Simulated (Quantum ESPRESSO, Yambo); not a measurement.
# TlSe (GaSe-type monolayer): G0W0 with Yambo, start to end, part 3 of 3

Wanted: ground state, empty states, screening and self-energy for TlSe (GaSe-type monolayer).

Quantum ESPRESSO 7.5 and Yambo 5.3.0; PBE and many-body steps on it, plane waves. Known limits of the many-body steps: not at the basis limit; no spin-orbit coupling.

So far. Step 3 (Bands along the symmetry lines): The gap is 0.485 eV, −0.003 eV from the run before at this level. Step 4 (Empty states on the mesh, 6×6×1 mesh, 215 bands): On this mesh the gap is 0.500 eV.

### Step 6. Screening and self-energy, 6×6×1 mesh, 124 bands, screening to 68 eV

Now the one-shot GW correction: screening in the RPA, then the self-energy of the levels asked for.

This step: G0W0 on PBE, plane waves, norm-conserving pseudopotentials.

gw2.in

```
HF_and_locXC
gw0
dyson
ppa
em1d
rim_cut
rim_w
RandQpts= 3000000
RandGvec= 100 RL
CUTGeo= "slab z"
RandGvecW= 9 RL
EXXRLvcs= 104 Ry
VXCRLvcs= 416 Ry
Chimod= "HARTREE"
% BndsRnXp
 1 | 124 |
%
NGsBlkXp= 5 Ry
% LongDrXp
 1 | 1 | 0 |
%
% GbndRnge
 1 | 124 |
%
DysSolver= "n"
ExtendOut
PPAPntXp= 27.21138 eV
% QPkrange
 2 | 2 | 44 | 47 |
 1 | 1 | 44 | 47 |
%
```

The run is started by

```console
$ OMP_NUM_THREADS=1 mpirun -n 4 yambo -F gw2.in -J gw2 -C gw2 > gw2.log
```

What it wrote:

```text
 Yambo, version 5.3.0

 [02] CORE Variables Setup
 =========================

  [... cell, symmetries and grids as in the set-up ...]

  [02.05] Energies & Occupations
  ==============================

  [X] === General ===
  [X] Electronic Temperature                        :  0.000000  0.000000 [eV K]
  [X] Bosonic    Temperature                        :  0.000000  0.000000 [eV K]
  [X] Finite Temperature mode                       : no
  [X] El. density                                   :  0.30388E+24 [cm-3]
  [X] Fermi Level                                   :  0.098197 [eV]

  [X] === Gaps and Widths ===
  [X] Conduction Band Min                           :  0.499868 [eV]
  [X] Valence Band Max                              :  0.000000 [eV]
  [X] Filled Bands                                  :   45
  [X] Empty Bands                                   :   46  215
  [X] Direct Gap                                    :  0.573623 [eV]
  [X] Direct Gap localized at k                     :  1
  [X] Indirect Gap                                  :  0.499868 [eV]
  [X] Indirect Gap between kpts                     :  2  1
  [X] Last valence band width                       :  1.132576 [eV]
  [X] 1st conduction band width                     :  1.133466 [eV]

 [03] Transferred momenta grid and indexing
 ==========================================

 IBZ Q-points                                      :   7
 BZ  Q-points                                      :   36

 K/Q-points units:
 rlu = crystal or reduced units; cc = cartesian coordinates; iku = interal k-units

 Q [1]          [rlu]:  0.000000  0.000000  0.000000
 Q [2]          [rlu]: -0.13203E-17  0.16667       0.0000
 Q [3]          [rlu]: -0.26406E-17  0.33333       0.0000
 Q [4]          [rlu]:  0.39609E-17 -0.50000       0.0000
 Q [5]          [rlu]:  0.166667  0.166667  0.000000
 Q [6]          [rlu]:  0.166667  0.333333  0.000000
 Q [7]          [rlu]:  0.333333  0.333333  0.000000

 [04] Coloumb potential Random Integration (RIM)
 ===============================================

 Performing RIM of v_slab

  [04.01] RIM initialization
  ==========================

  * Diagonal components only detected *

  8 x (sBL volume)        :  0.027580 [a.u.]
  sBZ random points       :  3000000
  Points outside the sBZ  :  24001124
  RL volume               :  0.124108 [a.u.]
  Integrated volume       :  0.124103 [a.u.]

  [04.02] RIM integrals
  =====================

  Gamma point sphere radius             :  0.035414 [a.u.]
  Points outside the sphere             :  2398760
  [Int_sBZ(q=0) 1/q^2]*(Vol_sBZ)^(-1/3) =:  7.570458
                                 should be <:  7.795600

  Summary of Coulomb integrals for non-metallic bands |Q|[au] RIM/Bare

  Q [1] 0.100000E-4 0.971119 * Q [2] 0.150824 1.037566
  Q [5] 0.261235 1.034715 * Q [3] 0.301648 1.029308
  Q [6] 0.399043 1.018993 * Q [4] 0.452472 1.015471
  Q [7] 0.522470 1.011436
  Non-periodic chartesian directions : none
  Optical renormalization            :  35.90480 [au]
  Polarizability dimension           : length

 [05] Coloumb potential CutOffslab
 =================================

 Cut directionsZ
 Slab Cutoff:Z
 Symmetry test passed : yes

 [06] Dipoles
 ============

  [06.01] Setup: observables and procedures
  =========================================

  [WARNING] [x,Vnl] slows the Dipoles computation. To neglect it rename the ns.kb_pp file

 [07] Dynamic Dielectric Matrix (PPA)
 ====================================

 [WR./gw2//ndb.pp]---------------------------------------------------------------
  Brillouin Zone Q/K grids (IBZ/BZ)                :    7   36    7   36
  RL vectors                                       :   41385 [WF]
  Coulomb cutoff potential                         : slab z
  Electronic Temperature                           :  0.000000 [K]
  Bosonic    Temperature                           :  0.000000 [K]
  PPA    diel. fun.  energies                      : Perdew, Burke & Ernzerhof(X)+Perdew, Burke & Ernzerhof(C)
  wavefunctions                                    : Perdew, Burke & Ernzerhof(X)+Perdew, Burke & Ernzerhof(C)
  Global Gauge                                     : length
  X matrix size                                    :   369
  X band range                                     :    1  124
  X e/h energy range                               : -1.000000 -1.000000 [eV]
  X Time ordering                                  : R
  X Hxc Kernel                                     : HARTREE
  X Drude frequency                                :  0.000000  0.000000
  X poles                                          :  100.0000 [o/o]
  RL vectors in the sum                            :   41385
  [r,Vnl] included                                 : yes
  Field direction                                  :  0.707107E-5  0.707107E-5   0.00000
  BZ energy Double Grid                            : no
  BZ energy DbGd points                            : 0
  BZ Q point size factor                           : -1.000000
  X Optical Averaged directions                    : none

 [08] Local Exchange-Correlation + Non-Local Fock
 ================================================

 [VXC] Plane waves :  286007
 [EXS] Plane waves :   35727

 QP @ state[ 1 ] K range:  1  2
 QP @ state[ 1 ] b range:   44   47

 [xc] Functional : Perdew, Burke & Ernzerhof(X)+Perdew, Burke & Ernzerhof(C)
 [xc] LIBXC used to calculate xc functional
  PP Number of Atomic Species                      :  2
  NLCC RL compoments                               :  286007
  PP Number of Atomic Species                      :  2
  NLCC RL compoments                               :  286007

 [xc] E_xc :  -80.13733 [Ha]
      E_xc :  -160.2747 [Ry]

  Local XC kind (lXC) : Perdew, Burke & Ernzerhof(X)+Perdew, Burke & Ernzerhof(C)
  Non-Local XC kind (nlXC) : Hartree-Fock

  Corrections @ K [1] :  [eV]
 <44|nlXC|44> = -16.51896 -0.55851E-17 <44|lXC|44> = -14.48013  0.39416E-32
 <45|nlXC|45> = -14.58253  0.26186E-17 <45|lXC|45> = -12.88393 -0.43660E-28
 <46|nlXC|46> = -10.82991 -0.64590E-18 <46|lXC|46> = -12.73722  0.56645E-15
 <47|nlXC|47> = -7.367681  0.49528E-18 <47|lXC|47> = -10.64945  0.56645E-15

  Corrections @ K [2] :  [eV]
 <44|nlXC|44> = -16.37462 -0.51748E-17 <44|lXC|44> = -14.21902 -0.94408E-16
 <45|nlXC|45> = -14.84287 -0.85544E-17 <45|lXC|45> = -13.13621 -0.28323E-15
 <46|nlXC|46> = -11.40516  0.57614E-18 <46|lXC|46> = -13.88699  0.94408E-16
 <47|nlXC|47> = -7.421757 -0.54613E-18 <47|lXC|47> = -11.03897  0.47204E-16

 [09] Dyson equation: Newton solver
 ==================================

  [09.01] RIM-W interpolation
  ===========================

  [WARNING] RIM-W works only for 2D semiconductors with slab cutoff
  Found compatible q grid: 2D
  q_min[ 1 ]:  0.16667      0.25752E-11   0.0000     [rlu]
   0.166667  0.083333  0.000000 [iku]
  q_min[ 2 ]:  0.13203E-17  0.16667       0.0000     [rlu]
   0.13203E-17  0.16667       0.0000     [iku]
  G-vectors :   9
  G-vectors loaded:   63
  Number of interpolated frequencies:  2

  Evaluating coefficients q = 0
  Evaluating coefficients q = 0

  [09.02] RIM-W integrals
  =======================

  8 x (sBL volume)        :  0.027580 [a.u.]
  sBZ random points       :  3000000
  Points outside the sBZ  :  24001124
  RL volume               :  0.124108 [a.u.]
  Integrated volume       :  0.124103 [a.u.]

  [09.03] RIM integrals
  =====================

  Comparison between head Wc = W - v averages: < Wc > [au] RIM-W/RIM

   < -Wc [Q = 1] > 0.318447E-1 0.521982E-4 * < -Wc [Q = 2] > 0.004682 0.004531
   < -Wc [Q = 3] > 0.882363E-3 0.867508E-3 * < -Wc [Q = 4] > 0.304337E-3 0.301298E-3
   < -Wc [Q = 5] > 0.001274 0.001249 * < -Wc [Q = 6] > 0.431438E-3 0.427559E-3
   < -Wc [Q = 7] > 0.207965E-3 0.206818E-3

  Comparison between head Wc = W - v averages: < Wc > [au] RIM-W/RIM

   < -Wc [G = 1,G`=0] > 0.318447E-1 0.521982E-4 * < -Wc [G = 2,G`=0] >-0.001713 0.000000
   < -Wc [G = 3,G`=0] >-0.001713 0.000000 * < -Wc [G = 4,G`=0] >-0.899814E-4  0.00000
   < -Wc [G = 5,G`=0] >-0.899814E-4  0.00000 * < -Wc [G = 6,G`=0] > 0.185544E-3  0.00000
   < -Wc [G = 7,G`=0] > 0.185544E-3  0.00000 * < -Wc [G = 8,G`=0] >-0.119346E-4  0.00000
   < -Wc [G = 9,G`=0] >-0.119346E-4  0.00000

 [10] G0W0 (W PPA)
 =================

 [  GW  ] Bands range     :    1  124
 [GW/PPA] G damping       :  0.100000 [eV]

 QP @ state[ 1 ] K range:  1  2
 QP @ state[ 1 ] b range:   44   47

  Sc/G bands                                       :    1  124
  Sc/G damping                                     :  0.100000 ev
  Sc bands terminator                              : no
  Sx RL components                                 :   35727

  QP @ state[ 1 ] K range                          :  1  2
  QP @ state[ 1 ] b range                          :   44   47
  GF energies kind                                 : Perdew, Burke & Ernzerhof(X)+Perdew, Burke & Ernzerhof(C)
  GF WF`s kind                                     : Perdew, Burke & Ernzerhof(X)+Perdew, Burke & Ernzerhof(C)
  Xs energies kind                                 : Perdew, Burke & Ernzerhof(X)+Perdew, Burke & Ernzerhof(C)
  Xs WF`s kind                                     : Perdew, Burke & Ernzerhof(X)+Perdew, Burke & Ernzerhof(C)

 [14] Game Over & Game summary
```

Hardware: 4 MPI ranks of Arm Neoverse V1, shared host.

This step gave:

```yaml
g0w0_gap_on_the_points_computed: 1.382 eV
starting_gap_on_the_mesh: 0.4999 eV
k_of_the_valence_top: 0, 0.1667, 0
k_of_the_conduction_bottom: 0, 0, 0
least_direct_g0w0_gap_on_the_computed_points: 1.472 eV
z_at_the_valence_top: 0.7449
z_at_the_conduction_bottom: 0.7528
```

The gap on the mesh goes from 0.50 eV to 1.38 eV, a correction of +0.88 eV.

Limits: finite bands, cutoff and mesh; model gap, bands may invert with spin-orbit coupling; no spin-orbit coupling. v1 is the top filled band, c1 the lowest empty one. The levels before and after the correction (eV, zero at the valence-band top of each column):

```csv
,conduction bottom,valence top
Kohn-Sham,0.50,0.00
G0W0,1.38,0.00
```

```csv
,level,energy (eV)
Kohn-Sham,Γ v2,-0.471
Kohn-Sham,Γ v1,-0.074
Kohn-Sham,Γ c1,0.500
Kohn-Sham,Γ c2,2.162
Kohn-Sham,(0 0.167 0) v2,-0.697
Kohn-Sham,(0 0.167 0) v1,0.000
Kohn-Sham,(0 0.167 0) c1,1.235
Kohn-Sham,(0 0.167 0) c2,2.929
G0W0,Γ v2,-0.347
G0W0,Γ v1,-0.090
G0W0,Γ c1,1.382
G0W0,Γ c2,2.930
G0W0,(0 0.167 0) v2,-0.615
G0W0,(0 0.167 0) v1,0.000
G0W0,(0 0.167 0) c1,2.331
G0W0,(0 0.167 0) c2,3.807
```

### Step 7. Where the time went

Times are wall times on the hardware named with each run, good to a factor of about two.

```csv
step,time,memory (GiB)
ground state,2.6 min,1.8
bands along the symmetry lines,72 s,1.4
empty states on the mesh,4 min,3.1
```

### Step 8. Outcome

| Item | Value |
| --- | --- |
| PBE gap | 0.48 eV, indirect |
| G0W0 gap on the mesh | 1.38 eV |
| GW settings | 6×6×1 mesh, 124 bands, screening to 68 eV, Godby-Needs plasmon pole |
| known limits | not at the basis limit; no spin-orbit coupling |

**Reading.** G0W0 moves the gap on the mesh from 0.50 eV to 1.38 eV (+0.88 eV), with Z of 0.74 and 0.75 at the edges. Only 2 of the mesh's irreducible points were corrected, so a valley elsewhere could overtake. The dearest step here is «screening and self-energy». Bands and cutoff are finite, so the gap is not at the basis limit. The miss can reach some tenths of an eV and take either sign; the mesh is an error of its own. In the G0W0 run levels were corrected at 2 k points alone, so a gap called «on the mesh» is the least over those, and an edge elsewhere would be missed. Where an edge is built on 6p states of lead, bismuth or thallium, scalar-relativistic gaps usually stand too wide, by a few tenths to over one eV. The many-body steps are scalar-relativistic: spin-orbit coupling is not in them.

[Paths, hosts, dates, memory and timing lines, banners, echoed tables and standing remarks are left out of the program output.]

[Logs are printed without paths, hosts, clocks, repeated set-up lines and the standing remarks that a program may print on its own settings, such as how far it seeks lower states.]

[Runs of the session that timed out or met a known fault of the program may be left out.]

[Hosts, paths, dates, database ids (printed as entryN), source tags and the programs' standing remarks are cut or masked in the printed files.]
